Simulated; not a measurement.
# Dielectric response of CdF2 (111) films

Wanted: ε of fluorite CdF2 (111) by finite fields on slabs, and the band edges against the vacuum where run.

Main program and level: unnamed code; plane-wave DFT, PBE, built-in PAW, in the first sound run; inputs show where later runs differ.

Most raw output is cut from this account.

### 1. The starting structure

The cell holds 6 atoms: 4 F and 2 Cd. Its edges and angles: a = 3.811 Å, b = 3.811 Å, c = 22.668 Å, α = 90.0°, β = 90.0°, γ = 120.0°. It derives from CdF2 (fluorite CdF2). Vacuum lies along c.

### 2. Relaxing the slab, 6 atoms, units 2

The structure is relaxed first, because levels and dipoles at a surface follow the positions of the outer atoms.

File input.yaml:

```yaml
crystal:
  lattice:
    - [3.81130555, 0.0, 0.0]
    - [-1.90565278, 3.30068743, 0.0]
    - [0.0, 0.0, 22.6678769264]
  atoms:
    - { symbol: F, position: [0.66666667, 0.33333333, 0.3970376242] }
    - { symbol: Cd, position: [0.33333333, 0.66666667, 0.4313584161] }
    - { symbol: F, position: [0.0, 0.0, 0.4656792081] }
    - { symbol: F, position: [0.33333333, 0.66666667, 0.5343207919] }
    - { symbol: Cd, position: [0.0, 0.0, 0.5686415839] }
    - { symbol: F, position: [0.66666667, 0.33333333, 0.6029623758] }
kpoints:
  mp_grid: { grid: [12, 12, 1] }
hamiltonian:
  xc: pbe
scf:
  occupations: { method: fixed }
  convergence: { dr2_threshold: 1.0e-09 }
efield:
  axis: 3
  dipole_correction: true
  ramp_position: 0.97
  ramp_width: 0.06
relax:
  f_tol: 0.003
  max_steps: 100
output:
  eigenvalues: true
  write_potential: true
  write_density: true
  volumetric_format: npy
```

Started as:

```console
> dft run input.yaml --threads 4 --pin off --max-ram 8192MiB --backend cpu --events-out ev --progress --plain --runs-dir out
```

Elapsed: 39 s, on 4 threads of Arm Neoverse V1, shared host; peak memory 0.67 GiB; 2.5 min of CPU time.

Step by step:

```tsv
step	energy less that of the first step (eV)	largest force component (eV/Å)
1	0.0000	0.2458
2	-0.0359	0.1391
3	-0.0403	0.0551
4	-0.0413	0.0100
5	-0.0413	0.0095
6	-0.0413	0.0000
```

Forces are held to the 6 operations that the run works with; a distortion that breaks them can't arise in this run.

The atoms that moved most (Å):

```tsv
atom	dx	dy	dz	length
F6	0.000	0.000	0.128	0.128
F1	0.000	0.000	-0.128	0.128
Cd5	0.000	0.000	0.068	0.068
Cd2	0.000	0.000	-0.068	0.068
F3	0.000	0.000	-0.027	0.027
F4	0.000	0.000	0.027	0.027
```

Final coordinates:

```cif
data_structure
_symmetry_space_group_name_H-M 'P 1'
_symmetry_Int_Tables_number 1
_cell_length_a 3.8113
_cell_length_b 3.8113
_cell_length_c 22.6679
_cell_angle_alpha 90.000
_cell_angle_beta 90.000
_cell_angle_gamma 120.000
_cell_volume 285.16
loop_
_atom_site_label
_atom_site_type_symbol
_atom_site_fract_x
_atom_site_fract_y
_atom_site_fract_z
_atom_site_occupancy
F1 F 0.66667 0.33333 0.39141 1
Cd2 Cd 0.33333 0.66667 0.42838 1
F3 F 0.00000 0.00000 0.46448 1
F4 F 0.33333 0.66667 0.53552 1
Cd5 Cd 0.00000 0.00000 0.57162 1
F6 F 0.66667 0.33333 0.60859 1
```

Numbers from this step:

- gap on the k-mesh: 3.274 eV
- dipole along the normal: 1.08e-7 e·Å
- ionisation energy, upper face: 8.371 eV
- electron affinity, upper face: 5.097 eV

Running mean over 3.112 Å of the planar mean; the ramp of the sawtooth is left out. The electron's electrostatic potential energy less the highest filled level by z:

```tsv
z (Å)	electron's electrostatic potential energy less the highest filled level (eV)
3	8.37
4	8.37
5	8.37
6	8.36
7	7.85
8	4.80
9	1.46
10	0.428
11	0.708
12	0.726
13	0.380
14	2.57
15	5.92
16	8.24
17	8.37
18	8.37
19	8.37
```

The relaxation took 6 steps and lowered the energy by 0.041 eV; the largest force on the free atoms ends at 1.9e-5 eV/Å.

The gap is 3.27 eV, with the valence edge 8.37 eV and the conduction edge 5.10 eV under the upper vacuum level.

### 3. Single point, 6 atoms, units 2, field 0.05 V/Å

A sawtooth potential applies the field, turning back in the middle of the vacuum. With the dipole correction the typed value is the field outside the slab. The induced dipole is small, so the SCF threshold is tight.

File input.yaml:

```yaml
crystal:
  lattice:
    - [3.8113055512, 2.9e-09, 0.0]
    - [-1.9056527781, 3.3006874275, 0.0]
    - [0.0, 0.0, 22.6678769264]
  atoms:
    - { symbol: F, position: [0.6666666667, 0.3333333333, 0.3914088584] }
    - { symbol: Cd, position: [0.3333333333, 0.6666666667, 0.4283771534] }
    - { symbol: F, position: [0.0, 0.0, 0.464475567] }
    - { symbol: F, position: [0.3333333333, 0.6666666667, 0.5355244285] }
    - { symbol: Cd, position: [0.0, 0.0, 0.5716228494] }
    - { symbol: F, position: [0.6666666667, 0.3333333333, 0.6085911432] }
kpoints:
  mp_grid: { grid: [12, 12, 1] }
hamiltonian:
  xc: pbe
scf:
  occupations: { method: fixed }
  convergence: { dr2_threshold: 1.0e-10 }
efield:
  axis: 3
  dipole_correction: true
  ramp_position: 0.97
  ramp_width: 0.06
  amplitude: 0.05
output:
  write_potential: true
  write_density: true
  volumetric_format: npy
```

Elapsed: 7.6 s, on 4 threads; peak memory 0.65 GiB; 29 s of CPU time.

Numbers from this step:

```
gap on the k-mesh       : 3.266 eV
dipole along the normal : 0.01483 e·Å
```

The dipole is 0.0148 e·Å, and the gap on the mesh 3.266 eV.

### 4. Atoms held, 6 atoms, units 2, field -0.05 V/Å

Changes to input.yaml since step 3:

```diff
@@ -24,3 +24,3 @@
   ramp_width: 0.06
-  amplitude: 0.05
+  amplitude: -0.05
 output:
```

Wall time 7.6 s (4 threads); peak memory 0.65 GiB; 30 s of CPU time.

The dipole is -0.0148 e·Å, and the gap on the mesh 3.266 eV.

### 5. Response with the atoms held, 6 atoms, units 2

This step: plane-wave DFT, PBE, built-in PAW; response to a field along the normal, atoms held.

The two fields give this film's response with the atoms held: the electronic part.

This step gave:

* equivalent conductor thickness p/(ε₀AE): 4.267 Å
* distance between the outer atoms: 4.923 Å
* thickness: 6.224 Å

Local field over the applied field, running mean. From the potentials at -0.05 and 0.05 V/Å; running mean over 3.112 Å, taken twice. Table of local field over applied field by z:

```tsv
z (Å)	local field over applied field
4.0	1.000
4.5	0.998
5.0	0.994
5.5	0.983
6.0	0.958
6.5	0.917
7.0	0.856
7.5	0.778
8.0	0.688
8.5	0.596
9.0	0.512
9.5	0.445
10.0	0.397
10.5	0.368
11.0	0.353
11.5	0.351
12.0	0.361
12.5	0.385
13.0	0.427
13.5	0.487
14.0	0.566
14.5	0.657
15.0	0.749
15.5	0.832
16.0	0.899
16.5	0.946
17.0	0.976
17.5	0.991
18.0	0.997
18.5	0.999
```

Electrons, planar mean, per unit field. The induced electron density by z:

z (Å), induced electron density (e/Å³ per V/Å) and a bar from the least value:
```
      4.0    0.00000 ################
      4.5    0.00000 ################
      5.0    0.00000 ################
      5.5    0.00001 ################
      6.0    0.00003 ################
      6.5    0.00010 ################
      7.0    0.00033 ##################
      7.5    0.00098 ######################
      8.0    0.00231 #############################
      8.5    0.00229 #############################
      9.0    0.00242 ##############################
      9.5    0.00018 #################
     10.0   -0.00032 ##############
     10.5   -0.00190 #####
     11.0   -0.00037 ##############
     11.5    0.00034 ##################
     12.0    0.00067 ####################
     12.5    0.00107 ######################
     13.0   -0.00002 ################
     13.5   -0.00178 ######
     14.0   -0.00167 ######
     14.5   -0.00272 
     15.0   -0.00136 ########
     15.5   -0.00048 #############
     16.0   -0.00015 ###############
     16.5   -0.00004 ################
     17.0   -0.00001 ################
     17.5    0.00000 ################
     18.0    0.00000 ################
     18.5    0.00000 ################
```

By hand: between -0.05 and 0.05 V/Å the dipole changes by 0.02966 e·Å, a slope of 0.2966 e·Å²/V. A perfect conductor of thickness t has p = ε₀AEt, so t = 180.95 × 0.2966 / 12.580 = 4.27 Å (e/ε₀ = 180.95 V·Å, A in Å²).

The induced dipole is that of a conductor 4.27 Å thick.

### 6. Relaxing in the field, 6 atoms, field 0.05 V/Å

This step: plane-wave DFT, PBE, built-in PAW.

Now the atoms may follow the field. A weak field makes forces of meV/Å to tens of meV/Å, so the force tolerance is set well below the usual one.

Changes to input.yaml since step 4:

```diff
@@ -24,3 +24,6 @@
   ramp_width: 0.06
-  amplitude: -0.05
+  amplitude: 0.05
+relax:
+  f_tol: 0.0006
+  max_steps: 70
 output:
```

It took 15 s on 4 threads; peak memory 0.62 GiB; 56 s of CPU time.

No atom moved by 0.005 Å in the relaxation.

This step gave:

| Property | Result |
| --- | --- |
| gap on the k-mesh | 3.273 eV |
| dipole along the normal | 0.02172 e·Å |

The relaxation took 3 steps and lowered the energy by 1.7e-4 eV; the largest force on the free atoms ends at 7.9e-5 eV/Å.

The dipole is 0.0217 e·Å, and the gap on the mesh 3.273 eV.

### 7. Field on, atoms free, 6 atoms, field -0.05 V/Å

The opposite sign, again from the field-free geometry; the difference of the two cancels what relaxes without a field.

Changes to input.yaml since step 6:

```diff
@@ -24,3 +24,3 @@
   ramp_width: 0.06
-  amplitude: 0.05
+  amplitude: -0.05
 relax:
```

Wall time 15 s (4 threads); peak memory 0.62 GiB.

Hardly anything moved in the relaxation; the energy changed by under 0.2 meV an atom.

The relaxation took 3 steps and lowered the energy by 1.7e-4 eV; the largest force on the free atoms ends at 7.9e-5 eV/Å.

The dipole is -0.0217 e·Å, and the gap on the mesh 3.273 eV.

### 8. Response with the atoms relaxed, 6 atoms, units 2

This step: plane-wave DFT, PBE, built-in PAW; response to a field along the normal, atoms relaxed.

The two relaxed runs give the static response.

This step gave:

- equivalent conductor thickness p/(ε₀AE): 6.249 Å

Local field over the applied field, running mean. From the potentials at -0.05 and 0.05 V/Å; running mean over 3.112 Å, taken twice. The local field over applied field by z:

z (Å), local field over applied field and a bar:
```
      4.0      1.000 ##############################
      4.5      0.998 ##############################
      5.0      0.991 ##############################
      5.5      0.964 #############################
      6.0      0.949 ############################
      6.5      0.918 ###########################
      7.0      0.818 ########################
      7.5      0.676 ####################
      8.0      0.534 ###############
      8.5      0.418 ###########
      9.0      0.285 #######
      9.5      0.146 ###
     10.0      0.086 #
     10.5      0.064 
     11.0      0.058 
     11.5      0.060 
     12.0      0.062 
     12.5      0.076 #
     13.0      0.117 ##
     13.5      0.235 ######
     14.0      0.379 ##########
     14.5      0.491 ##############
     15.0      0.627 ##################
     15.5      0.773 #######################
     16.0      0.892 ###########################
     16.5      0.944 ############################
     17.0      0.957 #############################
     17.5      0.984 ##############################
     18.0      0.997 ##############################
     18.5      0.999 ##############################
```

The induced dipole is that of a conductor 6.25 Å thick.

### 9. Relaxation, 9 atoms, units 3

This step: plane-wave DFT, PBE, built-in PAW.

System of this step: CdF2 (111), 3 units. The cell holds 9 atoms: 6 F and 3 Cd. Cell: a = 3.811 Å, b = 3.811 Å, c = 25.780 Å, α = 90.0°, β = 90.0°, γ = 120.0°. It derives from CdF2 (fluorite CdF2). Vacuum lies along c.

The next thickness, treated alike, so that differences show the interior and the faces cancel.

File input.yaml:

```yaml
crystal:
  lattice:
    - [3.81130555, 0.0, 0.0]
    - [-1.90565278, 3.30068743, 0.0]
    - [0.0, 0.0, 25.7797948773]
  atoms:
    - { symbol: F, position: [0.66666667, 0.33333333, 0.3491106133] }
    - { symbol: Cd, position: [0.33333333, 0.66666667, 0.3792884906] }
    - { symbol: F, position: [0.0, 0.0, 0.409466368] }
    - { symbol: F, position: [0.33333333, 0.66666667, 0.4698221227] }
    - { symbol: Cd, position: [0.0, 0.0, 0.5] }
    - { symbol: F, position: [0.66666667, 0.33333333, 0.5301778773] }
    - { symbol: F, position: [0.0, 0.0, 0.590533632] }
    - { symbol: Cd, position: [0.66666667, 0.33333333, 0.6207115094] }
    - { symbol: F, position: [0.33333333, 0.66666667, 0.6508893867] }
kpoints:
  mp_grid: { grid: [12, 12, 1] }
hamiltonian:
  xc: pbe
scf:
  occupations: { method: fixed }
  convergence: { dr2_threshold: 1.0e-09 }
efield:
  axis: 3
  dipole_correction: true
  ramp_position: 0.97
  ramp_width: 0.06
relax:
  f_tol: 0.003
  max_steps: 100
output:
  eigenvalues: true
  write_potential: true
  write_density: true
  volumetric_format: npy
  elf: true
```

Run time: 78 s. Hardware: 4 threads; peak memory 0.91 GiB; 5.1 min of CPU time.

The steps of the relaxation:

```tsv
step	energy less that of the first step (eV)	largest force component (eV/Å)
1	0.0000	0.2454
2	-0.0571	0.1378
3	-0.0661	0.0533
4	-0.0677	0.0082
5	-0.0677	0.0107
6	-0.0677	0.0011
```

The run keeps the 6 symmetry operations that it works with, so distortions that break them were not tested.

The atoms that moved most (Å):

```tsv
atom	dx	dy	dz	length
F9	0.000	0.000	0.195	0.195
F1	0.000	0.000	-0.195	0.195
Cd8	0.000	0.000	0.136	0.136
Cd2	0.000	0.000	-0.136	0.136
F3	0.000	0.000	-0.095	0.095
F7	0.000	0.000	0.095	0.095
F4	0.000	0.000	-0.043	0.043
F6	0.000	0.000	0.043	0.043
```

The relaxation took 6 steps and lowered the energy by 0.068 eV; the largest force on the free atoms ends at 0.0011 eV/Å.

The gap is 3.19 eV, with the valence edge 8.38 eV and the conduction edge 5.19 eV under the upper vacuum level.

### 10. Atoms held, 9 atoms, units 3, field 0.05 V/Å

File input.yaml:

```yaml
crystal:
  lattice:
    - [3.8113055512, 2.9e-09, 0.0]
    - [-1.9056527781, 3.3006874275, 0.0]
    - [0.0, 0.0, 25.7797948773]
  atoms:
    - { symbol: F, position: [0.6666666667, 0.3333333333, 0.3415294211] }
    - { symbol: Cd, position: [0.3333333333, 0.6666666667, 0.3740319784] }
    - { symbol: F, position: [0.0, 0.0, 0.4057829107] }
    - { symbol: F, position: [0.3333333333, 0.6666666667, 0.4681725912] }
    - { symbol: Cd, position: [0.0, 0.0, 0.4999999999] }
    - { symbol: F, position: [0.6666666667, 0.3333333333, 0.5318274087] }
    - { symbol: F, position: [0.0, 0.0, 0.5942170893] }
    - { symbol: Cd, position: [0.6666666667, 0.3333333333, 0.6259680217] }
    - { symbol: F, position: [0.3333333333, 0.6666666667, 0.658470579] }
kpoints:
  mp_grid: { grid: [12, 12, 1] }
hamiltonian:
  xc: pbe
scf:
  occupations: { method: fixed }
  convergence: { dr2_threshold: 1.0e-10 }
efield:
  axis: 3
  dipole_correction: true
  ramp_position: 0.97
  ramp_width: 0.06
  amplitude: 0.05
output:
  write_potential: true
  write_density: true
  volumetric_format: npy
```

It took 16 s on 4 threads; peak memory 0.91 GiB; 61 s of CPU time.

The dipole is 0.0221 e·Å, and the gap on the mesh 3.152 eV.

### 11. Atoms held, 9 atoms, units 3, field -0.05 V/Å

Changes to input.yaml since step 10:

```diff
@@ -27,3 +27,3 @@
   ramp_width: 0.06
-  amplitude: 0.05
+  amplitude: -0.05
 output:
```

The job ended after 16 s (4 threads; peak memory 0.91 GiB).

The dipole is -0.0221 e·Å, and the gap on the mesh 3.152 eV.

### 12. Response with the atoms held, 9 atoms, units 3

This step: plane-wave DFT, PBE, built-in PAW; response to a field along the normal, atoms held.

Local field over the applied field, running mean. From the potentials at -0.05 and 0.05 V/Å; running mean over 3.112 Å, taken twice. Table of local field over applied field by z:

```tsv
z (Å)	local field over applied field
4	0.999
5	0.993
6	0.954
7	0.846
8	0.676
9	0.502
10	0.393
11	0.354
12	0.351
13	0.351
14	0.350
15	0.358
16	0.410
17	0.536
18	0.716
19	0.877
20	0.967
21	0.996
```

The induced dipole is that of a conductor 6.37 Å thick.

### 13. Relaxing in the field, 9 atoms, units 3, field 0.05 V/Å

This step: plane-wave DFT, PBE, built-in PAW.

The same pair of relaxations in the field for this thickness.

Changes to input.yaml since step 11:

```diff
@@ -27,3 +27,6 @@
   ramp_width: 0.06
-  amplitude: -0.05
+  amplitude: 0.05
+relax:
+  f_tol: 0.0006
+  max_steps: 70
 output:
```

Elapsed: 29 s, on 4 threads; peak memory 0.84 GiB; 1.9 min of CPU time.

No atom moved by 0.005 Å in the relaxation.

The relaxation took 3 steps and lowered the energy by 2.5e-4 eV; the largest force on the free atoms ends at 9.3e-5 eV/Å.

The dipole is 0.0320 e·Å, and the gap on the mesh 3.184 eV.

### 14. Relaxing in the field, 9 atoms, units 3, field -0.05 V/Å

Changes to input.yaml since step 13:

```diff
@@ -27,3 +27,3 @@
   ramp_width: 0.06
-  amplitude: 0.05
+  amplitude: -0.05
 relax:
```

Run time: 29 s. Hardware: 4 threads; peak memory 0.83 GiB; 1.9 min of CPU time.

No atom moved by 0.005 Å in the relaxation.

The relaxation took 3 steps and lowered the energy by 2.5e-4 eV; the largest force on the free atoms ends at 9.3e-5 eV/Å.

The dipole is -0.0320 e·Å, and the gap on the mesh 3.184 eV.

### 15. Response with the atoms relaxed, 9 atoms, units 3

This step: plane-wave DFT, PBE, built-in PAW; response to a field along the normal, atoms relaxed.

Local field over the applied field, running mean. From the potentials at -0.05 and 0.05 V/Å; running mean over 3.112 Å, taken twice. Local field over applied field against z:

```tsv
z (Å)	local field over applied field
4	0.999
5	0.989
6	0.943
7	0.797
8	0.516
9	0.269
10	0.0917
11	0.0783
12	0.0675
13	0.0832
14	0.0667
15	0.0837
16	0.103
17	0.334
18	0.575
19	0.851
20	0.949
21	0.994
```

The induced dipole is that of a conductor 9.21 Å thick.

[end of part 1 of 2]

[Logs are printed without paths, hosts, clocks, repeated set-up lines and the standing remarks that a program may print on its own settings, such as how far it seeks lower states.]

[Hosts, paths, dates, database ids (printed as entryN), source tags and the programs' standing remarks are cut or masked in the printed files.]

[Maps of the electrostatic potential energy from the program leave out the sawtooth potential of an applied field or a dipole correction, so their vacuum need not be flat; planar profiles and work functions include it.]
